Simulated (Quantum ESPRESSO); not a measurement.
# 2H-WSSe, 1 layer, stepped through biaxial strain, part 3 of 7

Wanted: a table for 2H-WSSe, 1 layer against biaxial strain, and what can be fitted to it.

Quantum ESPRESSO 7.5; plane-wave DFT, PBE, GBRV ultrasoft pseudopotentials.

So far. Step 2 (Relaxing cell and ions of the reference):  The last row is no step: it is a fresh SCF in the final cell with a new plane-wave basis, -0 meV from the row before. Step 3 (Relaxing the ions, -4 %): The relaxation lowers the energy by 16 meV an atom.

**4. Self-consistent run, -4 %**

The self-consistent run of this member.

Input file m0.scf.in:

```
&control
  prefix = 'm0.scf'
  outdir = './out'
  pseudo_dir = './pseudo'
  calculation = 'scf'
  tprnfor = .true.
  tefield = .true.
  dipfield = .true.
/
&system
  ibrav = 0
  nat = 3
  ntyp = 3
  ecutwfc = 40
  ecutrho = 200
  occupations = 'smearing'
  smearing = 'fd'
  degauss = 0.002
  edir = 3
  emaxpos = 0.97
  eopreg = 0.04
  eamp = 0.0
  nbnd = 17
/
&electrons
  conv_thr = 1e-09
  mixing_beta = 0.4
  electron_maxstep = 120
  mixing_mode = 'plain'
/
ATOMIC_SPECIES
  Se  78.9710  se_pbe_v1.uspp.F.UPF
  W   183.8400  w_pbe_v1.2.uspp.F.UPF
  S   32.0600  s_pbe_v1.4.uspp.F.UPF
CELL_PARAMETERS angstrom
  3.12089196000000 0.00000000000000 0.00000000000000
  -1.56044598048000 2.70277171968000 0.00000000000000
  0.00000000000000 0.00000000000000 18.60481280800000
ATOMIC_POSITIONS crystal
  Se  0.333333333300 0.666666666700 0.410239127200
  W   0.000000000000 0.000000000000 0.505135053900
  S   0.333333333300 0.666666666700 0.590447620500
K_POINTS automatic
  12 12 1 0 0 0
```

Started as:

```sh
OMP_NUM_THREADS=1 mpirun -n 4 pw.x -nk 4 -in m0.scf.in > m0.scf.out
```

The log of the run:

```text
[banner, memory and clock lines left out]
Program PWSCF v.7.5 starts
[citation notice left out]

[...]
bravais-lattice index     =            0
     lattice parameter (alat)  =       5.8976  a.u.
     unit-cell volume          =    1059.0343 (a.u.)^3
     number of atoms/cell      =            3
     number of atomic types    =            3
     number of electrons       =        26.00
     number of Kohn-Sham states=           17
     kinetic-energy cutoff     =      40.0000  Ry
     charge density cutoff     =     200.0000  Ry
     scf convergence threshold =      1.0E-09
     mixing beta               =       0.4000
     number of iterations used =            8  plain     mixing
     Exchange-correlation=  SLA  PW   PBX  PBC
                           (   1   4   3   4   0   0   0)

[...]
PseudoPot. # 1 for Se read from file:
     ./pseudo/se_pbe_v1.uspp.F.UPF
     Pseudo is Ultrasoft + core correction, Zval =  6.0
     Generated by new atomic code, or converted to UPF format
     Using radial grid of  877 points,  6 beta functions with:
                l(1) =   0
                l(2) =   0
                l(3) =   1
                l(4) =   1
                l(5) =   2
                l(6) =   2
     Q(r) pseudized with  8 coefficients,  rinner =    1.300   1.300   1.300
                                                       1.300   1.300

     PseudoPot. # 2 for W  read from file:
     ./pseudo/w_pbe_v1.2.uspp.F.UPF
     Pseudo is Ultrasoft + core correction, Zval = 14.0
     Generated by new atomic code, or converted to UPF format
     Using radial grid of  923 points,  8 beta functions with:
                l(1) =   0
                l(2) =   0
                l(3) =   0
                l(4) =   1
                l(5) =   1
                l(6) =   2
                l(7) =   2
                l(8) =   3
     Q(r) pseudized with  6 coefficients,  rinner =    1.350   1.350   1.350
                                                       1.350   1.350   1.350
                                                       1.350

     PseudoPot. # 3 for S  read from file:
     ./pseudo/s_pbe_v1.4.uspp.F.UPF
     Pseudo is Ultrasoft + core correction, Zval =  6.0
     Generated by new atomic code, or converted to UPF format
     Using radial grid of  907 points,  6 beta functions with:
                l(1) =   0
                l(2) =   0
                l(3) =   1
                l(4) =   1
                l(5) =   2
                l(6) =   2
     Q(r) pseudized with  8 coefficients,  rinner =    1.300   1.300   1.300
                                                       1.300   1.300

     atomic species   valence    mass     pseudopotential
     Se                6.00    78.97100     Se( 1.00)
     W                14.00   183.84000     W ( 1.00)
     S                 6.00    32.06000     S ( 1.00)

     No symmetry found

[...]
number of k points=    74  Fermi-Dirac smearing, width (Ry)=  0.0020
[...]
Dense  grid:    50553 G-vectors     FFT dimensions: (  27,  27, 160)

     Smooth grid:    36231 G-vectors     FFT dimensions: (  24,  24, 144)

     Initial potential from superposition of free atoms

     starting charge      25.8996, renormalised to      26.0000

     negative rho (up, down):  6.416E-02 0.000E+00

     Adding external electric field

     Computed dipole along edir(3) :
        Dipole                0.0077 Ry au,          0.0196 Debye
        Dipole field          0.0001 Ry au,

        Potential amp.       -0.0062 Ry
        Total length         33.7517 bohr

     Starting wfcs are   21 randomized atomic wfcs

     per-process dynamical memory:    65.2 Mb

     Self-consistent Calculation

     iteration #  1     ecut=    40.00 Ry     beta= 0.40
     Davidson diagonalization with overlap
     ethr =  1.00E-02,  avg # of iterations =  2.2

     Threshold (ethr) on eigenvalues was too large:
     Diagonalizing with lowered threshold

     Davidson diagonalization with overlap
     ethr =  4.49E-04,  avg # of iterations =  2.0

     negative rho (up, down):  6.531E-02 0.000E+00

     Adding external electric field

     Computed dipole along edir(3) :
        Dipole               -0.3580 Ry au,         -0.9100 Debye
        Dipole field         -0.0042 Ry au,

        Potential amp.        0.2868 Ry
        Total length         33.7517 bohr

     total energy              =    -226.94112423 Ry
     estimated scf accuracy    <       0.13466624 Ry

     iteration #  2     ecut=    40.00 Ry     beta= 0.40
[...]
negative rho (up, down):  6.550E-02 0.000E+00

[...]
Dipole                0.0177 Ry au,          0.0450 Debye
[...]
total energy              =    -226.91048448 Ry
     estimated scf accuracy    <       0.57477324 Ry

     iteration #  3     ecut=    40.00 Ry     beta= 0.40
[...]
negative rho (up, down):  6.633E-02 0.000E+00

[...]
Dipole               -0.0734 Ry au,         -0.1865 Debye
[...]
total energy              =    -226.97068343 Ry
     estimated scf accuracy    <       0.04512001 Ry

     iteration #  4     ecut=    40.00 Ry     beta= 0.40
[...]
negative rho (up, down):  6.682E-02 0.000E+00

[...]
Dipole               -0.0637 Ry au,         -0.1618 Debye
[...]
total energy              =    -226.97393445 Ry
     estimated scf accuracy    <       0.01022099 Ry

     iteration #  5     ecut=    40.00 Ry     beta= 0.40
[...]
negative rho (up, down):  6.748E-02 0.000E+00

[...]
Dipole               -0.0695 Ry au,         -0.1767 Debye
[...]
total energy              =    -226.97540463 Ry
     estimated scf accuracy    <       0.00070259 Ry

     iteration #  6     ecut=    40.00 Ry     beta= 0.40
[...]
negative rho (up, down):  6.757E-02 0.000E+00

[...]
Dipole               -0.0684 Ry au,         -0.1738 Debye
[...]
total energy              =    -226.97547913 Ry
     estimated scf accuracy    <       0.00002506 Ry

[...]
iteration #  9     ecut=    40.00 Ry     beta= 0.40
[...]
negative rho (up, down):  6.749E-02 0.000E+00

[...]
Dipole               -0.0678 Ry au,         -0.1724 Debye
[...]
total energy              =    -226.97550637 Ry
     estimated scf accuracy    <       0.00000010 Ry

     iteration # 10     ecut=    40.00 Ry     beta= 0.40
[...]
negative rho (up, down):  6.748E-02 0.000E+00

[...]
Dipole               -0.0677 Ry au,         -0.1721 Debye
[...]
total energy              =    -226.97550638 Ry
     estimated scf accuracy    <       0.00000001 Ry

     iteration # 11     ecut=    40.00 Ry     beta= 0.40
[...]
negative rho (up, down):  6.748E-02 0.000E+00

[...]
Dipole               -0.0677 Ry au,         -0.1722 Debye
[...]
total energy              =    -226.97550639 Ry
     estimated scf accuracy    <          2.2E-09 Ry

     iteration # 12     ecut=    40.00 Ry     beta= 0.40
[...]
negative rho (up, down):  6.748E-02 0.000E+00

[...]
Dipole               -0.0678 Ry au,         -0.1723 Debye
[...]
End of self-consistent calculation

          k = 0.0000 0.0000 0.0000 (  4493 PWs)   bands (ev):

   -73.2764 -37.5987 -37.3214 -37.3214 -14.5331 -13.0670  -6.0113  -2.1151
    -1.7608  -1.7608  -0.2455  -0.2455   0.0286   3.8036   3.8036   4.0992
     4.0992

          k = 0.0000 0.0962 0.0000 (  4473 PWs)   bands (ev):

   -73.2749 -37.5934 -37.3488 -37.3276 -14.4088 -13.0038  -5.8546  -2.3632
    -1.9573  -1.6668  -0.4184  -0.4179   0.0585   3.4875   3.7163   3.7941
     4.1677

[...]
the Fermi energy is     1.6218 ev

!    total energy              =    -226.97550639 Ry
     estimated scf accuracy    <          1.0E-10 Ry
     smearing contrib. (-TS)   =      -0.00000000 Ry
     internal energy E=F+TS    =    -226.97550639 Ry

     The total energy is F=E-TS. E is the sum of the following terms:
     one-electron contribution =    -999.78419621 Ry
     hartree contribution      =     500.86797340 Ry
     xc contribution           =     -79.56740019 Ry
     ewald contribution        =     351.50806210 Ry
     electric field correction =       0.00005451 Ry

     convergence has been achieved in  12 iterations

     negative rho (up, down):  6.748E-02 0.000E+00

     Forces acting on atoms (cartesian axes, Ry/au):

     atom    1 type  1   force =     0.00000006    0.00000003   -0.00040915
     atom    2 type  2   force =    -0.00000009   -0.00000005   -0.00002596
     atom    3 type  3   force =     0.00000003    0.00000002    0.00043511

     Total force =     0.000598     Total SCF correction =     0.000041

[...]
```

Run time: 40 s. Hardware: 4 MPI ranks of Arm Neoverse V1, shared host; peak memory 0.68 GiB.

This step gave:

- free energy: -3088.1591 eV
- Fermi energy: 1.622 eV
- dipole along the normal: -0.03587 e·Å
- valence top, on the run's zero: 0.6115 eV
- conduction bottom, on the run's zero: 2.209 eV
- gap by band count: 1.597 eV

**5. Potential by pp.x, -4 %**

plot_num = 11 writes the bare and Hartree potential, from which vacuum levels or, in a crystal, the mean potential are read.

Input file m0.pot.in:

```
&inputpp
  prefix = 'm0.scf'
  outdir = './out'
  filplot = 'm0.pot.dat'
  plot_num = 11
/
```

Started as:

```sh
OMP_NUM_THREADS=1 mpirun -n 4 pp.x -in m0.pot.in > m0.pot.out
```

The log of the run:

```text
[banner, memory and clock lines left out]
Program POST-PROC v.7.5 starts

          URL

     ./out/m0.scf.save/

     IMPORTANT: XC functional enforced from input :
     Exchange-correlation= PBE
                           (   1   4   3   4   0   0   0)
     Any further DFT definition will be discarded
     Please, verify this is what you really want

     negative rho (up, down):  6.748E-02 0.000E+00

     Adding external electric field

     Computed dipole along edir(3) :
        Dipole               -0.0678 Ry au,         -0.1723 Debye
        Dipole field         -0.0008 Ry au,

        Potential amp.        0.0543 Ry
        Total length         33.7517 bohr

     Calling punch_plot, plot_num =  11

     Adding external electric field

     Computed dipole along edir(3) :
        Dipole               -0.0678 Ry au,         -0.1723 Debye
        Dipole field         -0.0008 Ry au,

        Potential amp.        0.0543 Ry
        Total length         33.7517 bohr

     Writing data to file  m0.pot.dat
     Message from routine chdens:
     namelist plot not found or invalid, exiting
```

Wall time 1.2 s (4 MPI ranks); peak memory 0.12 GiB; 4.4 s of CPU time.

Read from the output:

* slope of the potential above: 6.04e-5 eV/Å
* upper vacuum line continued to the top atoms, over the valence top: 5.656 eV
* slope of the potential below: -8.67e-5 eV/Å
* lower vacuum line continued to the bottom atoms, over the valence top: 4.886 eV
* vacuum level at the upper face over the valence top of the mesh: 5.656 eV
* vacuum level at the lower face over the valence top of the mesh: 4.887 eV

Electrostatic potential energy of an electron, with the sawtooth; zero at the highest filled level of the SCF mesh. Potential energy, planar mean against z:

```tsv
z (Å)	potential energy, planar mean (eV)
0.0	5.08
0.5	4.89
1.0	4.89
1.5	4.89
2.0	4.89
2.5	4.89
3.0	4.89
3.5	4.89
4.0	4.89
4.5	4.88
5.0	4.86
5.5	4.79
6.0	4.44
6.5	2.89
7.0	-4.14
7.5	-17.5
8.0	-13.1
8.5	-5.27
9.0	-10.4
9.5	-12.5
10.0	-8.13
10.5	-8.25
11.0	-13.9
11.5	-4.30
12.0	3.49
12.5	5.21
13.0	5.56
13.5	5.63
14.0	5.65
14.5	5.65
15.0	5.66
15.5	5.66
16.0	5.66
16.5	5.66
17.0	5.66
17.5	5.66
18.0	5.66
```

(Part 3 of 7 ends here.)

[Logs are printed without paths, hosts, clocks, repeated set-up lines and the standing remarks that a program may print on its own settings, such as how far it seeks lower states.]

[Hosts, paths, dates, database ids (printed as entryN), source tags and the programs' standing remarks are cut or masked in the printed files.]

[Maps of the electrostatic potential energy from the unnamed code leave out the sawtooth potential of an applied field or a dipole correction, so their vacuum need not be flat; planar profiles and work functions include it.]
